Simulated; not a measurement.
**CN on Rh(111): change of the work function**

Wanted: Δφ(θ) for CN/Rh(111), starting from the top site.

Method: plane-wave DFT, PBE, built-in PAW, in the first sound run; inputs show where later runs differ.

Most raw output is cut from this account.

In doubt: Bader basins on short bonds can need a finer grid (steps 3, 4), which would bear on Bader charges.

**1. The starting structure**

The cell holds 4 atoms: 4 Rh. Cell: a = 2.687 Å, b = 2.687 Å, c = 24.582 Å, α = 90.0°, β = 90.0°, γ = 60.0°. Vacuum lies along c.

**2. The clean slab**

The bare slab comes first, as the zero from which every change is counted. The two lowest layers are held at bulk places and the upper ones relax. The dipole correction removes the false field that a one-sided slab makes across the periodic vacuum, so each face gets a flat vacuum level of its own.

File input.yaml:

```yaml
crystal:
  lattice:
    - [2.6870057685, 0.0, 0.0]
    - [1.3435028843, 2.3270152556, 0.0]
    - [0.0, 0.0, 24.5817930688]
  atoms:
    - { symbol: Rh, position: [0.0, 0.0, 0.3661246344] }
    - { symbol: Rh, position: [0.3333333333, 0.3333333333, 0.4553748781] }
    - { symbol: Rh, position: [0.6666666667, 0.6666666667, 0.5446251219] }
    - { symbol: Rh, position: [0.0, 0.0, 0.6338753656] }
kpoints:
  mp_grid: { grid: [13, 13, 1] }
hamiltonian:
  xc: pbe
scf:
  occupations: { method: fermi_dirac, width: 0.1 }
  convergence: { dr2_threshold: 1.0e-08 }
efield:
  axis: 3
  dipole_correction: true
  ramp_position: 0.97
  ramp_width: 0.06
relax:
  f_tol: 0.02
  max_steps: 60
  constraints: [{ sites: [0, 1] }]
output:
  write_potential: true
  write_density: true
  volumetric_format: npy
```

Run with:

```
dft run input.yaml --threads 4 --pin off --max-ram 12288MiB --backend cpu --events-out ev --progress --plain --runs-dir out
```

Elapsed: 11 s, on 4 threads of Arm Neoverse V1, shared host; peak memory 0.47 GiB.

The steps of the relaxation:

```tsv
step	energy less that of the first step (eV)	largest force component (eV/Å)
1	0.0000	0.0382
2	-0.0001	0.0229
3	-0.0001	0.0001
```

The run keeps the 6 symmetry operations that it works with, so distortions that break them were not tested.

This step gave:

```
energy at zero smearing   : -25609.9294 eV
work function, upper face : 5.189 eV
dipole along the normal   : 7.29e-5 e·Å
```

Running mean over 2.194 Å of the planar mean; the ramp of the sawtooth is left out. The electron's electrostatic potential energy less the Fermi level by z:

z (Å), electron's electrostatic potential energy less the Fermi level (eV) and a bar from the least value:
```
      3.5        5.2 ##############################
      4.0        5.2 ##############################
      4.5        5.2 ##############################
      5.0        5.2 ##############################
      5.5        5.2 ##############################
      6.0        5.1 ##############################
      6.5        4.9 ##############################
      7.0        4.2 ############################
      7.5        1.0 #######################
      8.0       -5.5 #############
      8.5      -11.0 ####
      9.0      -12.7 #
      9.5      -12.9 #
     10.0      -13.1 
     10.5      -13.1 
     11.0      -13.2 
     11.5      -13.3 
     12.0      -13.3 
     12.5      -13.3 
     13.0      -13.3 
     13.5      -13.2 
     14.0      -13.2 
     14.5      -13.1 
     15.0      -13.0 
     15.5      -12.8 #
     16.0      -11.5 ###
     16.5       -6.6 ###########
     17.0        0.2 ######################
     17.5        3.9 ############################
     18.0        4.9 #############################
     18.5        5.1 ##############################
     19.0        5.2 ##############################
     19.5        5.2 ##############################
     20.0        5.2 ##############################
     20.5        5.2 ##############################
     21.0        5.2 ##############################
     21.5        5.2 ##############################
```

The relaxation took 3 steps and lowered the energy by 1.2e-4 eV; the largest force on the free atoms ends at 1.0e-4 eV/Å.

The work function of the upper face is 5.19 eV.

**3. Adsorbate added, k-mesh 5×5×1, coverage 0.111 ML**

System of this step: CN/Rh(111). The cell holds 38 atoms: 36 Rh, 1 C and 1 N. Its edges and angles: a = 8.061 Å, b = 8.061 Å, c = 27.934 Å, α = 90.0°, β = 90.0°, γ = 60.0°. Vacuum lies along c.

The clean slab as it ended is repeated in the plane and the adsorbate is set on one face; the cell's size fixes the coverage, and the k-mesh shrinks with it to keep the sampling density about even. Adsorbate and upper layers relax, since the dipole depends on the height.

File input.yaml:

```yaml
crystal:
  lattice:
    - [8.0610173054, -1.0e-10, 0.0]
    - [4.0305086528, 6.9810457668, 0.0]
    - [0.0, 0.0, 27.9342223862]
  atoms:
    - { symbol: Rh, position: [0.0, 0.0, 0.3221854496] }
    - { symbol: Rh, position: [0.1111111111, 0.1111111111, 0.4007246333] }
    - { symbol: Rh, position: [0.2222222222, 0.2222222222, 0.4791626081] }
    - { symbol: Rh, position: [0.0, 0.0, 0.5575319825] }
    - { symbol: Rh, position: [0.0, 0.3333333333, 0.3221854496] }
    - { symbol: Rh, position: [0.1111111111, 0.4444444444, 0.4007246333] }
    - { symbol: Rh, position: [0.2222222222, 0.5555555556, 0.4791626081] }
    - { symbol: Rh, position: [0.0, 0.3333333333, 0.5575319825] }
    - { symbol: Rh, position: [0.0, 0.6666666667, 0.3221854496] }
    - { symbol: Rh, position: [0.1111111111, 0.7777777778, 0.4007246333] }
    - { symbol: Rh, position: [0.2222222222, 0.8888888889, 0.4791626081] }
    - { symbol: Rh, position: [0.0, 0.6666666667, 0.5575319825] }
    - { symbol: Rh, position: [0.3333333333, 0.0, 0.3221854496] }
    - { symbol: Rh, position: [0.4444444444, 0.1111111111, 0.4007246333] }
    - { symbol: Rh, position: [0.5555555556, 0.2222222222, 0.4791626081] }
    - { symbol: Rh, position: [0.3333333333, 0.0, 0.5575319825] }
    - { symbol: Rh, position: [0.3333333333, 0.3333333333, 0.3221854496] }
    - { symbol: Rh, position: [0.4444444444, 0.4444444444, 0.4007246333] }
    - { symbol: Rh, position: [0.5555555556, 0.5555555556, 0.4791626081] }
    - { symbol: Rh, position: [0.3333333333, 0.3333333333, 0.5575319825] }
    - { symbol: Rh, position: [0.3333333333, 0.6666666667, 0.3221854496] }
    - { symbol: Rh, position: [0.4444444444, 0.7777777778, 0.4007246333] }
    - { symbol: Rh, position: [0.5555555556, 0.8888888889, 0.4791626081] }
    - { symbol: Rh, position: [0.3333333333, 0.6666666667, 0.5575319825] }
    - { symbol: Rh, position: [0.6666666667, 0.0, 0.3221854496] }
    - { symbol: Rh, position: [0.7777777778, 0.1111111111, 0.4007246333] }
    - { symbol: Rh, position: [0.8888888889, 0.2222222222, 0.4791626081] }
    - { symbol: Rh, position: [0.6666666667, 0.0, 0.5575319825] }
    - { symbol: Rh, position: [0.6666666667, 0.3333333333, 0.3221854496] }
    - { symbol: Rh, position: [0.7777777778, 0.4444444444, 0.4007246333] }
    - { symbol: Rh, position: [0.8888888889, 0.5555555556, 0.4791626081] }
    - { symbol: Rh, position: [0.6666666667, 0.3333333333, 0.5575319825] }
    - { symbol: Rh, position: [0.6666666667, 0.6666666667, 0.3221854496] }
    - { symbol: Rh, position: [0.7777777778, 0.7777777778, 0.4007246333] }
    - { symbol: Rh, position: [0.8888888889, 0.8888888889, 0.4791626081] }
    - { symbol: Rh, position: [0.6666666667, 0.6666666667, 0.5575319825] }
    - { symbol: C, position: [0.0, 0.0, 0.6355724581] }
    - { symbol: "N", position: [0.0, 0.0, 0.6778145504] }
kpoints:
  mp_grid: { grid: [5, 5, 1] }
hamiltonian:
  xc: pbe
scf:
  occupations: { method: fermi_dirac, width: 0.1 }
  convergence: { dr2_threshold: 1.0e-08 }
efield:
  axis: 3
  dipole_correction: true
  ramp_position: 0.97
  ramp_width: 0.06
relax:
  f_tol: 0.02
  max_steps: 60
  constraints:
    - { sites: [0, 1, 4, 5, 8, 9, 12, 13, 16, 17, 20, 21, 24, 25, 28, 29, 32, 33] }
output:
  bader: true
  write_potential: true
  write_density: true
  volumetric_format: npy
```

The job ended after 12 min (4 threads; peak memory 9 GiB; 48 min of CPU time).

This run has no spin polarisation although its electron count is odd.

Relaxation path:

```tsv
step	energy less that of the first step (eV)	largest force component (eV/Å)
1	0.0000	2.4290
2	-0.3407	0.6605
3	-0.3502	0.0898
4	-0.3505	0.0100
```

Forces are held to the 6 operations that the run works with; a distortion that breaks them can't arise in this run.

The atoms that moved most (Å):

```tsv
atom	dx	dy	dz	length
N38	0.000	0.000	-0.156	0.156
C37	0.000	0.000	-0.153	0.153
Rh4	0.000	0.000	0.096	0.096
Rh12	-0.005	-0.009	-0.002	0.010
Rh28	-0.010	0.000	-0.002	0.010
Rh32	-0.005	0.009	-0.002	0.010
Rh24	0.005	-0.009	-0.002	0.010
Rh8	0.005	0.009	-0.002	0.010
```

Final coordinates:

```xyz
38
Lattice="8.0610 0.0000 0.0000 4.0305 6.9810 0.0000 0.0000 0.0000 27.9342" Properties=species:S:1:pos:R:3
Rh    0.0000    0.0000    9.0000
Rh    1.3435    0.7757   11.1939
Rh    2.6835    1.5493   13.3795
Rh    0.0000    0.0000   15.6707
Rh    1.3435    2.3270    9.0000
Rh    2.6870    3.1027   11.1939
Rh    4.0305    3.8825   13.3795
Rh    1.3484    2.3357   15.5721
Rh    2.6870    4.6540    9.0000
Rh    4.0305    5.4297   11.1939
Rh    5.3673    6.2093   13.3899
Rh    2.6820    4.6454   15.5721
Rh    2.6870    0.0000    9.0000
Rh    4.0305    0.7757   11.1939
Rh    5.3776    1.5493   13.3795
Rh    2.6970   -0.0001   15.5721
Rh    4.0305    2.3270    9.0000
Rh    5.3740    3.1027   11.1939
Rh    6.7155    3.8772   13.3886
Rh    4.0305    2.3270   15.5665
Rh    5.3740    4.6540    9.0000
Rh    6.7175    5.4297   11.1939
Rh    8.0610    6.2077   13.3886
Rh    5.3791    4.6454   15.5721
Rh    5.3740    0.0000    9.0000
Rh    6.7175    0.7757   11.1939
Rh    8.0610    1.5436   13.3899
Rh    5.3641   -0.0001   15.5721
Rh    6.7175    2.3270    9.0000
Rh    8.0610    3.1027   11.1939
Rh    9.4066    3.8772   13.3886
Rh    6.7126    2.3357   15.5721
Rh    8.0610    4.6540    9.0000
Rh    9.4045    5.4297   11.1939
Rh   10.7548    6.2093   13.3899
Rh    8.0610    4.6540   15.5726
C     0.0000    0.0000   17.6012
N     0.0000    0.0000   18.7786
```

Numbers from this step:

| Property | Result |
| --- | --- |
| energy at zero smearing | -231123.4814 eV |
| work function, upper face | 6.939 eV |
| work function, lower face | 5.167 eV |
| dipole along the normal | -0.5511 e·Å |
| step between the vacuum levels | 1.772 eV |

Running mean over 2.194 Å of the planar mean; the ramp of the sawtooth is left out. The electron's electrostatic potential energy less the Fermi level by z:

```tsv
z (Å)	electron's electrostatic potential energy less the Fermi level (eV)
4	5.17
5	5.16
6	5.10
7	4.16
8	-5.58
9	-12.7
10	-13.1
11	-13.2
12	-13.3
13	-13.3
14	-13.2
15	-13.0
16	-11.6
17	-0.319
18	4.48
19	5.74
20	6.61
21	6.93
22	6.94
23	6.94
24	6.94
```

The relaxation took 4 steps and lowered the energy by 0.35 eV; the largest force on the free atoms ends at 0.0100 eV/Å.

The covered face has 6.94 eV, +1.75 eV against the clean one; the bare back face has moved by -0.02 eV, a measure of how thin the slab is.

**4. Adsorbate added, k-mesh 7×7×1, coverage 0.25 ML**

System of this step: CN/Rh(111). The cell holds 18 atoms: 16 Rh, 1 C and 1 N. Cell: a = 5.374 Å, b = 5.374 Å, c = 27.934 Å, α = 90.0°, β = 90.0°, γ = 60.0°. Vacuum lies along c.

Another coverage, to see how the dipoles act on each other as their distance changes.

File input.yaml:

```yaml
crystal:
  lattice:
    - [5.374011537, -1.0e-10, 0.0]
    - [2.6870057685, 4.6540305112, 0.0]
    - [0.0, 0.0, 27.9342223862]
  atoms:
    - { symbol: Rh, position: [0.0, 0.0, 0.3221854496] }
    - { symbol: Rh, position: [0.1666666667, 0.1666666667, 0.4007246333] }
    - { symbol: Rh, position: [0.3333333333, 0.3333333333, 0.4791626081] }
    - { symbol: Rh, position: [0.0, 0.0, 0.5575319825] }
    - { symbol: Rh, position: [0.0, 0.5, 0.3221854496] }
    - { symbol: Rh, position: [0.1666666667, 0.6666666667, 0.4007246333] }
    - { symbol: Rh, position: [0.3333333333, 0.8333333333, 0.4791626081] }
    - { symbol: Rh, position: [0.0, 0.5, 0.5575319825] }
    - { symbol: Rh, position: [0.5, 0.0, 0.3221854496] }
    - { symbol: Rh, position: [0.6666666667, 0.1666666667, 0.4007246333] }
    - { symbol: Rh, position: [0.8333333333, 0.3333333333, 0.4791626081] }
    - { symbol: Rh, position: [0.5, 0.0, 0.5575319825] }
    - { symbol: Rh, position: [0.5, 0.5, 0.3221854496] }
    - { symbol: Rh, position: [0.6666666667, 0.6666666667, 0.4007246333] }
    - { symbol: Rh, position: [0.8333333333, 0.8333333333, 0.4791626081] }
    - { symbol: Rh, position: [0.5, 0.5, 0.5575319825] }
    - { symbol: C, position: [0.0, 0.0, 0.6355724581] }
    - { symbol: "N", position: [0.0, 0.0, 0.6778145504] }
kpoints:
  mp_grid: { grid: [7, 7, 1] }
hamiltonian:
  xc: pbe
scf:
  occupations: { method: fermi_dirac, width: 0.1 }
  convergence: { dr2_threshold: 1.0e-08 }
efield:
  axis: 3
  dipole_correction: true
  ramp_position: 0.97
  ramp_width: 0.06
relax:
  f_tol: 0.02
  max_steps: 60
  constraints: [{ sites: [0, 1, 4, 5, 8, 9, 12, 13] }]
output:
  bader: true
  dos: { projected: true, e_range: [-8, 4] }
  write_potential: true
  write_density: true
  volumetric_format: npy
  elf: true
```

The job ended after 3.1 min (4 threads; peak memory 2.8 GiB; 12 min of CPU time).

Relaxation path:

```tsv
step	energy less that of the first step (eV)	largest force component (eV/Å)
1	0.0000	2.3792
2	-0.3550	0.6550
3	-0.3632	0.0967
4	-0.3637	0.0124
```

Forces are held to the 6 operations that the run works with; a distortion that breaks them can't arise in this run.

The atoms that moved most (Å):

```tsv
atom	dx	dy	dz	length
N18	0.000	0.000	-0.185	0.185
C17	0.000	0.000	-0.183	0.183
Rh4	0.000	0.000	0.071	0.071
Rh11	0.000	0.002	0.009	0.009
Rh7	0.001	-0.001	0.009	0.009
Rh15	-0.001	-0.001	0.009	0.009
Rh3	0.000	0.000	-0.005	0.005
```

Final coordinates:

```
Rh C N
1.0
     5.37401    0.00000    0.00000
     2.68701    4.65403    0.00000
     0.00000    0.00000   27.93422
Rh C N
16 1 1
Cartesian
  0.0000 0.0000 9.0000
  1.3435 0.7757 11.1939
  2.6870 1.5513 13.3797
  0.0000 0.0000 15.6448
  1.3435 2.3270 9.0000
  2.6870 3.1027 11.1939
  4.0319 3.8775 13.3938
  1.3431 2.3272 15.5723
  2.6870 0.0000 9.0000
  4.0305 0.7757 11.1939
  5.3740 1.5530 13.3938
  2.6870 -0.0005 15.5723
  4.0305 2.3270 9.0000
  5.3740 3.1027 11.1939
  6.7161 3.8775 13.3938
  4.0309 2.3272 15.5723
  0.0000 0.0000 17.5711
  0.0000 0.0000 18.7493
```

This step gave:

- energy at zero smearing: -103073.6654 eV
- work function, upper face: 8.330 eV
- work function, lower face: 5.178 eV
- dipole along the normal: -0.4357 e·Å
- step between the vacuum levels: 3.152 eV

The density of states has structure finer than the step of the table below, so its rows give means over 0.25 eV, whole bins alone (the curve runs from -8 to 1.98 eV). Peaks (eV: height): -3.640: 51.7, -2.830: 44.1, -2.770: 43.1, -2.470: 65.9, -2.290: 41.1, 0.390: 40.7, 0.630: 42.7.

Table of density of states by energy, zero at the Fermi level; means over each step:

```tsv
energy (eV)	density of states (states/eV a cell)
-7.75	0
-7.50	0.290
-7.25	1.03
-7.00	1.38
-6.75	4.15
-6.50	3.09
-6.25	1.85
-6.00	4.10
-5.75	10.3
-5.50	19.1
-5.25	25.4
-5.00	27.7
-4.75	24.6
-4.50	23.3
-4.25	22.6
-4.00	18.6
-3.75	24.3
-3.50	16.8
-3.25	25.3
-3.00	28.8
-2.75	34.1
-2.50	38.0
-2.25	28.5
-2.00	29.0
-1.75	21.7
-1.50	27.3
-1.25	23.6
-1.00	23.4
-0.75	27.1
-0.50	28.5
-0.25	24.6
0.00	27.2
0.25	27.5
0.50	33.3
0.75	20.3
1.00	6.68
1.25	3.78
1.50	4.86
1.75	3.85
```

Projected DOS per atom over height of the atomic layer and energy from the Fermi level. Layers: Rh4 Rh4 Rh4 Rh4 C N from below.

Ten even steps from '0' (0.00 states/eV) to '9' (2.30 states/eV), each cell a mean:
```
000000
101100
333400
798700
765601
855902
755713
855724
844629
967839
888833
566532
555510
554500
566600
499500
287200
022000
000040
000030
000000
000000
```
Columns: height of the atomic layer (Å) from 9 to 18.7 (not evenly spaced); rows upwards: energy from the Fermi level (eV) from -7.96 to 1.95.

ELF in the ca plane at fractional y = 0.000, with atoms of Rh and C and N within 0.2 Å of it. It is the smooth field of the valence electrons, not physical close to the nuclei.

Ten even steps from '0' (0.00) to '9' (0.94), each cell a mean:
```
78742222221222221378754844865999741000000000
55432222222222222245533777878998631000000000
22222234322234322222222355556775310000000000
22222244322234422222221112223332100000000000
34322223222223222234321000001110000000000000
67642222222222222467641000000000000000000000
78752222221222222578752000000000000000000000
78742222222222222478752000000000000000000000
55532222222222222355531000000000000000000000
22222234322234322222221001112221000000000000
22222244322234422222222234445554210000000000
34322223222223322233322567767887520000000000
67642222222222222367744866877998631000000000
78752222221222321378854832843999741000000000
```
Columns run along c (16.0 Å, from fractional 0.31 to 0.88 of the cell), rows up along a (5.4 Å). Atoms in or near the plane, at fractional coordinates: Rh at (0.32, 0.00), Rh at (0.56, 0.00), Rh at (0.32, 0.50), Rh at (0.56, 0.50), C at (0.63, 0.00), N at (0.67, 0.00).

Valence density in the ca plane at fractional y = 0.000, with atoms of Rh and C and N within 0.2 Å of it. It is the smooth field of the valence electrons, not physical close to the nuclei.

Ten steps, logarithmic in the rise over the least value, from '0' (0 e/Å³) to '9' (14 e/Å³), each cell a mean:
```
89863222221222222589974455666631000000000000
67642233322233322357643334444320000000000000
33322345432345432233321112222100000000000000
23222355532345532223221000000000000000000000
45432344432244432345431000000000000000000000
88753223222223223578752000000000000000000000
99963222211122223699962100000000000000000000
89863222221222223689862000000000000000000000
67642233322233322467641000000000000000000000
33322345432345432233321000000000000000000000
23222355532345532223221111111000000000000000
45432344432244432345532223333210000000000000
78753223221223222478863445556531000000000000
99963222211122222589974556677641000000000000
```
Columns run along c (16.0 Å, from fractional 0.31 to 0.88 of the cell), rows up along a (5.4 Å). Atoms in or near the plane, at fractional coordinates: Rh at (0.32, 0.00), Rh at (0.56, 0.00), Rh at (0.32, 0.50), Rh at (0.56, 0.50), C at (0.63, 0.00), N at (0.67, 0.00).

Electrostatic potential energy in the ca plane at fractional y = 0.000, with atoms of Rh and C and N within 0.2 Å of it. With pseudopotentials it is smooth inside the atoms' cores, unlike the true potential.

Ten even steps from '0' (-62 eV) to '9' (10 eV), each cell a mean:
```
89888999888885000275114216999999999999999999
88878898878887423688778779999999999999999999
98656888656888878899999999999999999999999999
98645788645788888999999999999999999999999999
88767888767888656899999999999999999999999999
88888999888885101589999999999999999999999999
89999999989983000389999999999999999999999999
89888999888884000489999999999999999999999999
88878898878887323789999999999999999999999999
98656888656888878899999999999999999999999999
98645788645789888999999999999999999999999999
88767888767888656889889999999999999999999999
88888999888886200487446447999999999999999999
89999999999984000274002004999999999999999999
```
Columns run along c (16.0 Å, from fractional 0.36 to 0.94 of the cell; values clipped at the 3rd and 97th percentile), rows up along a (5.4 Å). Atoms in or near the plane, at fractional coordinates: Rh at (0.56, 0.00), Rh at (0.56, 0.50), C at (0.63, 0.00), N at (0.67, 0.00).

The relaxation took 4 steps and lowered the energy by 0.36 eV; the largest force on the free atoms ends at 0.012 eV/Å.

By hand: a sheet of dipoles makes a step −p/(ε₀A) in the electron's potential. With e/ε₀ = 180.95 V·Å, p = -0.4357 e·Å and A = 25.01 Å², that is −180.95 × (-0.4357) / 25.01 = +3.152 eV, and the two vacuum levels of the run differ by +3.152 eV.

The covered face has 8.33 eV, +3.14 eV against the clean one; the bare back face has moved by -0.01 eV, a measure of how thin the slab is.

(Part 1 of 2 ends here.)

[Logs are printed without paths, hosts, clocks, repeated set-up lines and the standing remarks that a program may print on its own settings, such as how far it seeks lower states.]

[Hosts, paths, dates, database ids (printed as entryN), source tags and the programs' standing remarks are cut or masked in the printed files.]

[Maps of the electrostatic potential energy from the program leave out the sawtooth potential of an applied field or a dipole correction, so their vacuum need not be flat; planar profiles and work functions include it.]

[The density of states shown here was stored with 400 of the rows of the run's finer table, so its peaks can read low, often by over a quarter, or be missed, and its means over a window can be off by a tenth or more.]
